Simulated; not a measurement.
# Kohn anomalies in Al-Os stack of (111) layers

Does Al-Os stack of (111) layers have a Kohn anomaly or a soft branch that a wide smearing hides? The first relaxation steps of the session are not shown, so no cell shown is the starting entry, unless a step says so.

Main program and level: unnamed code; DFT LDA, scalar-relativistic, plane waves, PAW.

## Step 1: The cell after earlier relaxation steps

The cell holds 2 atoms: 1 Al and 1 Os. Its edges and angles: a = 2.632 Å, b = 2.632 Å, c = 28.225 Å, α = 90.0°, β = 90.0°, γ = 120.0°. Vacuum lies along c.

## Step 2: Relaxing tightly for phonons

Phonons are second derivatives about the minimum, so the remaining forces must be small: the thresholds are tightened. Earlier relaxation steps are not shown.

File input.yaml:

```yaml
crystal:
  lattice:
    - [2.6317293821, 0.0, 0.0]
    - [-1.3158646911, 2.2791445008, 0.0]
    - [0.0, 0.0, 28.2245350189]
  atoms:
    - { symbol: Al, position: [0.0, 0.0, 0.1962858836] }
    - { symbol: Os, position: [0.3333333333, 0.6666666667, 0.271827054] }
  periodic: [true, true, false]
kpoints:
  mp_grid: { grid: [12, 12, 1] }
hamiltonian:
  xc: lda
scf:
  occupations: { method: methfessel_paxton, width: 0.2 }
output:
  forces: true
  stress: true
  eigenvalues: true
  write_density: true
  write_potential: true
  elf: true
  volumetric_format: npy
relax:
  adjacent_minimum: "off"
  f_tol: 0.001
  max_steps: 60
  cell: { stress_2d_tol: 0.002 }
```

Launch:

```console
> dft run input.yaml --threads 4 --pin off --max-ram 8192MiB --backend cpu --events-out ev --progress --plain --runs-dir out
```

Numbers of over 12 decimals in the logs are rounded to 6 here.

The program printed:

```text
[the first part of the log is left out]
  E_xc         = -303.673672
  E_vxc        = -312.162171  (∫ρ·V_xc dr)
  E_paw        = -9191.294597  (= ΣΔE_a)
  E_vpaw       = -220.106934  (= ΣTr[D̂ρ^β])
  E_aug_tail   = -0.000074  (compensation charges beyond the density's cutoff)
  E_ewald      = 14601.025053
  E_core_change = 0.418451  (= ΣΔE_core)
  E_smearing   = -0.003337  (= −TS)
  E_closure    = -0.000000  (closes the sum)
  Σ components = -11629.792527   (vs F -11629.792527, Δ=0.00e0)
--- Forces (eV/Å), atoms counted from 1 ---
  atom   1  Al     0.00000000     0.00000000     0.00005185
  atom   2  Os    -0.00000000     0.00000000     0.00004785
  max |Σ_I F_I| component: 9.97e-5 eV/Å
--- 2D stress c σ (N/m, compression-positive) ---
        0.000155       0.000000       0.000000
        0.000000       0.000155       0.000000
        0.000000       0.000000       0.000000
  P = ½ c Tr σ = 0.0002 N/m
--- Band table (eV; the first three rows and the last of 19) ---
  k-point 0: bands = ["-91.1942", "-50.5605", "-50.0657", "-50.0657", "-15.6297", "-12.5703", "-8.3579", "-7.3293", "-7.3293", "-5.8893", "-3.9674", "-3.9674", "-1.7127", "-0.1804"]
  k-point 1: bands = ["-91.1879", "-50.5500", "-50.1414", "-50.0832", "-15.4091", "-12.2697", "-8.2217", "-7.5730", "-7.0530", "-6.2299", "-4.0627", "-3.8318", "-1.4218", "0.0206"]
  k-point 2: bands = ["-91.1704", "-50.5214", "-50.3453", "-50.1310", "-14.7887", "-11.4590", "-8.1506", "-7.7570", "-6.9855", "-6.2516", "-4.3122", "-3.3955", "-0.7141", "0.6058"]
  k-point 18: bands = ["-91.0862", "-50.8245", "-50.8211", "-50.3823", "-9.4416", "-9.2961", "-8.0161", "-7.6406", "-7.6329", "-4.5627", "-3.5542", "-2.3103", "1.4766", "2.0750"]
--- Relaxed structure (5 steps of the walk, 5 accepted, 1 SCFs on fresh bases) ---
  F+E_penalty+E_count = -11629.79252701 eV   max|allowed force component| = 2.001e-6 eV/Å   (the final SCF, on the basis selected at the relaxed cell)
  cell:  # Å, volume = 169.4305 Å³
    - [2.632795, 2.887926049138989e-11, 0]
    - [-1.316397, 2.280067, 0]
    - [0, 0, 28.2245350189]
  atoms:
    - { symbol: Al, position: [0, -2.7755575615628914e-17, 0.196362] }
    - { symbol: Os, position: [0.333333, 0.666667, 0.271751] }
```

Elapsed: 10 s, on 4 threads of Arm Neoverse V2, shared host; peak memory 0.46 GiB; 38 s of CPU time.

Little changed from the start: no atom moved by 0.005 Å and no cell edge by 0.1 %.

This step gave:

```yaml
metallic_on_mesh: yes
gap_on_the_k_mesh: 0 eV
```

Valence density in the ca plane at fractional y = 0.667, with atoms of Os within 0.2 Å of it. It is the smooth field of the valence electrons, not physical close to the nuclei.

Values in e/Å³, 5 rows by 16 columns, each cell a mean:
```
0.0 0.0 0.0 0.0 0.1 0.2 0.3 0.5 0.3 0.0 0.0 0.0 0.0 0.0 0.0 0.0
0.0 0.0 0.0 0.0 0.1 0.2 0.3 1.3 0.7 0.1 0.0 0.0 0.0 0.0 0.0 0.0
0.0 0.0 0.0 0.0 0.1 0.2 0.5 5.1 2.8 0.1 0.0 0.0 0.0 0.0 0.0 0.0
0.0 0.0 0.0 0.0 0.1 0.2 0.5 5.9 3.4 0.1 0.0 0.0 0.0 0.0 0.0 0.0
0.0 0.0 0.0 0.0 0.1 0.2 0.4 2.2 1.2 0.1 0.0 0.0 0.0 0.0 0.0 0.0
```
Columns run along c (16.0 Å, from fractional 0.00 to 0.57 of the cell), rows up along a (2.6 Å). Atoms in or near the plane, at fractional coordinates: Os at (0.27, 0.33).

ELF in the ca plane at fractional y = 0.667, with atoms of Os within 0.2 Å of it. It is the smooth field of the valence electrons, not physical close to the nuclei.

Values, 5 rows by 16 columns, each cell a mean:
```
0.00 0.00 0.01 0.15 0.63 0.50 0.41 0.34 0.37 0.21 0.03 0.00 0.00 0.00 0.00 0.00
0.00 0.00 0.01 0.13 0.59 0.58 0.44 0.38 0.34 0.18 0.03 0.00 0.00 0.00 0.00 0.00
0.00 0.00 0.01 0.10 0.47 0.61 0.48 0.58 0.50 0.16 0.03 0.00 0.00 0.00 0.00 0.00
0.00 0.00 0.01 0.09 0.45 0.59 0.49 0.56 0.53 0.16 0.03 0.00 0.00 0.00 0.00 0.00
0.00 0.00 0.01 0.12 0.55 0.60 0.45 0.47 0.37 0.17 0.03 0.00 0.00 0.00 0.00 0.00
```
Columns run along c (16.0 Å, from fractional 0.00 to 0.57 of the cell), rows up along a (2.6 Å). Atoms in or near the plane, at fractional coordinates: Os at (0.27, 0.33).

Electrostatic potential energy in the ca plane at fractional y = 0.667, with atoms of Os within 0.2 Å of it. With pseudopotentials it is smooth inside the atoms' cores, unlike the true potential.

Ten even steps from '0' (-49 eV) to '9' (1 eV), each cell a mean:
```
99999999999987656788777899999999999999999999
99999999999987656788777899999999999999999999
99999999999998766887434789999999999999999999
99999999999998878874000489999999999999999999
99999999999999888872000279999999999999999999
99999999999999888872000279999999999999999999
99999999999998878873000379999999999999999999
99999999999998767886424789999999999999999999
```
Columns run along c (16.0 Å, from fractional 0.00 to 0.57 of the cell; values clipped at the 3rd and 97th percentile), rows up along a (2.6 Å). Atoms in or near the plane, at fractional coordinates: Os at (0.27, 0.33).

## Step 3: Wavevectors along a line: Fermi–Dirac smearing of 0.1 eV

Each wavevector is solved by itself, so no interpolation smooths a dip of the branch.

File input.yaml:

```yaml
crystal:
  lattice:
    - [2.6327948555, 0.0, 0.0]
    - [-1.3163974278, 2.2800672278, 0.0]
    - [0.0, 0.0, 28.2245350189]
  atoms:
    - { symbol: Al, position: [0.0, 0.0, 0.1963620342] }
    - { symbol: Os, position: [0.3333333333, 0.6666666667, 0.2717509034] }
  periodic: [true, true, false]
kpoints:
  mp_grid: { grid: [24, 24, 1] }
hamiltonian:
  xc: lda
scf:
  occupations: { method: fermi_dirac, width: 0.1 }
output:
  eigenvalues: true
phonons:
  method: dfpt
  qpoints:
    - [0, 0, 0]
    - [0.041666667, 0.0, 0.0]
    - [0.125, 0.0, 0.0]
    - [0.208333333, 0.0, 0.0]
    - [0.291666667, 0.0, 0.0]
    - [0.375, 0.0, 0.0]
    - [0.458333333, 0.0, 0.0]
```

The program printed:

```text
The run solves and reports these wavevectors of phonons.qpoints, in the list's order, at another value: [0.041666667, 0.0, 0.0] as [0.041667, 0.0, 0.0], [0.208333333, 0.0, 0.0] as [0.208333, 0.0, 0.0], [0.291666667, 0.0, 0.0] as [0.291667, 0.0, 0.0], [0.458333333, 0.0, 0.0] as [0.458333, 0.0, 0.0].
[...]
Crystal: 2 atoms, lattice volume = 169.430 Å³
Basis set: ecut = 420 eV, 3401 PW (Γ), exchange–correlation on 36×36×384 points (8 copies of the dense FFT grid, shifted against one another)
Bands: 14, of which v1, the nominal top of the filled ones, is band 10 counted from 1 (9 counted from 0)
Symmetry: 6 space group operations
k-points: 61 of 576 (time reversal used)
[...]
SCF iter   1: F=—  HF=-11629.832993 eV  |F-HF|=—  |Δ(HF+E_count)|=         —  Δρ=3.89e-3  dr2=1.77e-1  ethr=1.77e-3  ⟨swp⟩=13.8  Hψ=9514  notcnv=0
[...]
SCF iter  10: F=-11629.823403 eV  HF=-11629.823403 eV  |F-HF|=1.58e-10  |Δ(HF+E_count)|=  4.55e-10  Δρ=4.36e-8  dr2=2.59e-12  ethr=1.00e-12  ⟨swp⟩=13.8  Hψ=8400  notcnv=0
SCF 1 converged in 10 iterations: F = -11629.823403 eV  dr2 = 2.59e-12
[...]
NSCF: frozen V_eff on 61 k-points
WARN: eigensolver did not converge in 40 slots of this pass, the one above among them; of largest residual over every band (k=43): 1 band(s) unlocked (lowest unlocked band 13, counted from 0; max residual 1.49e-3 eV among the unlocked bands, 1.49e-3 eV over every band); of lowest unlocked band (k=0): band 13
[...]
DFPT response loops at q = (0, 0, 0) (fractional): preconditioner auto → none (partly filled bands, converged f_vac=0.755); β = 0.50; Broyden in place of MSR1
[...]
SCF converged after 10 iterations
Free energy (F): -11629.823403 eV
[...]
Internal energy: -11629.765243 eV  (E = F + TS)
E sigma→0 (E₀):  -11629.794323 eV
Entropy (-TS):   -0.058160 eV (-29.080 meV/atom)
Fermi energy:    -5.146347 eV
[...]
--- Band table (eV; the first three rows and the last of 61) ---
  k-point 0: bands = [... 6 lower, -8.3537, -7.3059, -7.3059, -5.8675, -3.9314, -3.9314, -1.7348, -0.1815]
  k-point 1: bands = [... 6 lower, -8.3188, -7.3712, -7.2364, -5.9565, -3.9558, -3.9018, -1.6567, -0.1307]
  k-point 2: bands = [... 6 lower, -8.2175, -7.5496, -7.0296, -6.2032, -4.0268, -3.8050, -1.4408, 0.0201]
  k-point 60: bands = [... 6 lower, -7.9998, -7.6131, -7.6063, -4.5649, -3.5459, -2.3235, 1.4876, 2.0840]
--- Phonons (Γ-DFPT): 4 representative perturbations + reference (Σ response iterations 22) ---
  ASR residual: 9.083e-4 → 0.000e0 eV/Å²; symmetrization residual: 3.229e-6 eV/Å²
  ASR residual per site (eV/Å²): 6.03e-6 9.08e-4
  Γ frequencies (cm⁻¹): 0.00 0.00 0.00 104.89 104.89 272.51
  non-analytic LO–TO correction: not included (Born effective charges unavailable; polar crystals: no LO–TO splitting at Γ)
--- Phonons (arbitrary-q DFPT): 7 explicit q-points ---
  q = [0, 0, 0] (of the zone-centre solve; hermiticity 1.00e-6, symmetrization 6.11e-12): -0.00 -0.00 -0.00 104.89 104.89 272.51
  q = [0.041667, 0, 0] (4 solved perturbations in 1752 linear systems a pass and spin channel, the states on 576 of 576 k-point pairs; hermiticity 8.62e-7, symmetrization 1.48e-9): 3.61 16.08 33.03 108.85 118.36 271.56
[...]
sum rule: each row above includes the acoustic sum rule's correction from the zone centre's row sums; it moved no ω² by more than (1.14 cm⁻¹)²
```

Elapsed: 11 min, on 4 threads; peak memory 2.6 GiB.

The column dr2 measures how far the density is from self-consistency, as an energy; F and HF (Harris–Foulkes) agree once it is small.

Each wavevector solved by linear response. Frequency against |q| along the line:

```csv
|q| along the line (Å⁻¹),mode 1 (cm⁻¹),mode 2 (cm⁻¹),mode 3 (cm⁻¹),mode 4 (cm⁻¹),mode 5 (cm⁻¹),mode 6 (cm⁻¹)
0.000,0,0,0,105,105,273
0.115,3.61,16.1,33.0,109,118,272
0.344,20.3,49.6,87.4,135,190,268
0.574,36.6,81.9,131,173,253,281
0.804,55.0,102,161,210,251,348
1.033,71.3,104,170,237,237,404
1.263,85.3,103,169,226,252,433
```

## Step 4: Wavevectors along a line: Fermi–Dirac smearing of 0.25 eV

The smearing blurs the Fermi surface that screens the phonons; a Fermi–Dirac width is an electronic temperature.

Edit input.yaml of step 3 so:

```diff
@@ -14,3 +14,3 @@
 scf:
-  occupations: { method: fermi_dirac, width: 0.1 }
+  occupations: { method: fermi_dirac, width: 0.25 }
 output:
```

Wider smearing eases the sum over k-points of a metal but moves the result away from its zero-temperature value.

The program printed:

```text
band count auto-derived: 16 (N_el = 19.0; filled up to band 10; 14 by the electrons, moments and atoms)
[...]
Crystal: 2 atoms, lattice volume = 169.430 Å³
Basis set: ecut = 420 eV, 3401 PW (Γ), exchange–correlation on 36×36×384 points (8 copies of the dense FFT grid, shifted against one another)
Bands: 16, of which v1, the nominal top of the filled ones, is band 10 counted from 1 (9 counted from 0)
[... 1 set-up line as in the run before ...]
k-points: 61 of 576 (time reversal used)
[...]
SCF iter   1: F=—  HF=-11629.978029 eV  |F-HF|=—  |Δ(HF+E_count)|=         —  Δρ=3.99e-3  dr2=2.21e-1  ethr=1.77e-3  ⟨swp⟩=12.9  Hψ=9995  notcnv=0
[...]
SCF iter  10: F=-11629.966040 eV  HF=-11629.966040 eV  |F-HF|=1.20e-10  |Δ(HF+E_count)|=  7.37e-10  Δρ=4.65e-8  dr2=2.89e-12  ethr=1.00e-12  ⟨swp⟩=19.5  Hψ=9420  notcnv=0
SCF 1 converged in 10 iterations: F = -11629.966040 eV  dr2 = 2.89e-12
[...]
WARN: eigensolver did not converge (k=11): 1 band(s) unlocked after 3 eigensolves, warm-restarted (20 sweeps on the last) at ethr=1.09e-12 eV (storage-precision floor; scheduled 1.00e-12 eV) (lowest unlocked band 15, counted from 0; max residual 2.42e-5 eV among the unlocked bands, 2.42e-5 eV over every band; other slots of this pass that fall short are told together in one closing line; warning suppressed until the next SCF loop or pass starts)
[...]
SCF converged after 10 iterations
Free energy (F): -11629.966040 eV
[...]
Internal energy: -11629.636091 eV  (E = F + TS)
E sigma→0 (E₀):  -11629.801066 eV
Entropy (-TS):   -0.329950 eV (-164.975 meV/atom)
Fermi energy:    -5.137002 eV
[...]
--- Band table (eV; the first three rows and the last of 61) ---
  k-point 0: bands = [... 6 lower, -8.3399, -7.3042, -7.3042, -5.8693, -3.9298, -3.9298, -1.7183 (-1.7186°), -0.1699, ... 2 higher]
  k-point 1: bands = [... 6 lower, -8.3050, -7.3695, -7.2347, -5.9585, -3.9543, -3.8995, -1.6406 (-1.6410°), -0.1193, ... 2 higher]
  k-point 2: bands = [... 6 lower, -8.2035, -7.5480, -7.0278, -6.2054, -4.0252, -3.8014, -1.4259 (-1.4263°), 0.0312, ... 2 higher]
  k-point 60: bands = [... 6 lower, -7.9871, -7.6146, -7.6069, -4.5358, -3.5301, -2.2942, 1.4979, 2.0960, ... 2 higher]
  ° read free of the cell's end (the report's vacuum.weakly_bound_levels)
[...]
ASR residual: 6.744e-4 → 0.000e0 eV/Å²; symmetrization residual: 7.763e-6 eV/Å²
  ASR residual per site (eV/Å²): 7.44e-5 6.74e-4
  Γ frequencies (cm⁻¹): 0.00 0.00 0.00 105.73 105.73 273.27
[...]
--- Phonons (arbitrary-q DFPT): 7 explicit q-points ---
[...]
```

The job ended after 12 min (4 threads; peak memory 2.8 GiB).

Each wavevector solved by linear response. Table of frequency by |q| along the line:

```csv
|q| along the line (Å⁻¹),mode 1 (cm⁻¹),mode 2 (cm⁻¹),mode 3 (cm⁻¹),mode 4 (cm⁻¹),mode 5 (cm⁻¹),mode 6 (cm⁻¹)
0.000,0,0,0,106,106,273
0.115,2.96,18.2,34.2,110,119,273
0.344,20.6,52.0,90.9,136,190,271
0.574,39.5,80.9,134,174,255,283
0.804,57.5,99.9,161,210,253,348
1.033,75.8,104,171,238,240,401
1.263,88.4,103,173,230,253,430
```

Against step 3 (now smearing width 0.25 eV), the free energy moves by -71.3 meV an atom.

## Step 5: The lowest branch at each setting

The lowest frequency by |q| along the line:

```csv
|q| along the line (Å⁻¹),"fermi dirac 0.1 eV, k 24x24x1 (cm⁻¹)","fermi dirac 0.25 eV, k 24x24x1 (cm⁻¹)"
0.000,0,0
0.115,3.61,2.96
0.344,20.3,20.6
0.574,36.6,39.5
0.804,55.0,57.5
1.033,71.3,75.8
1.263,85.3,88.4
```

## Step 6: What came out

```json
{
  "phonon run of the rows without a label of their own": "LDA, k 24×24×1",
  "lowest branch at the last solved point, Fermi–Dirac 0.1 eV": "85.3 cm⁻¹ at |q| = 1.26 Å⁻¹",
  "lowest branch at the last solved point, Fermi–Dirac 0.25 eV": "88.4 cm⁻¹ at |q| = 1.26 Å⁻¹"
}
```

**Reading.** No branch softens by more than 4 % of the top frequency as the smearing narrows, so no anomaly that hangs on the smearing shows at these points. The line holds 7 wavevectors, so a narrow dip between them would be missed. Between Fermi–Dirac 0.25 eV and Fermi–Dirac 0.1 eV the largest change, with modes counted by rank of frequency, is in mode 3 at |q| = 1.26 Å⁻¹, from 173 to 169 cm⁻¹; the branches hardly feel the smearing. Where branches cross, a count by rank can hide a softening. At the narrowest width the k mesh may not resolve the Fermi surface, so part of the change can be mesh noise. Spin–orbit coupling, left out here, matters for Os. The structure was built by hand as an ordered model, and its stability against other phases was not tested.

[Logs are printed without paths, hosts, clocks, repeated set-up lines and the standing remarks that a program may print on its own settings, such as how far it seeks lower states.]

[Hosts, paths, dates, database ids (printed as entryN), source tags and the programs' standing remarks are cut or masked in the printed files.]
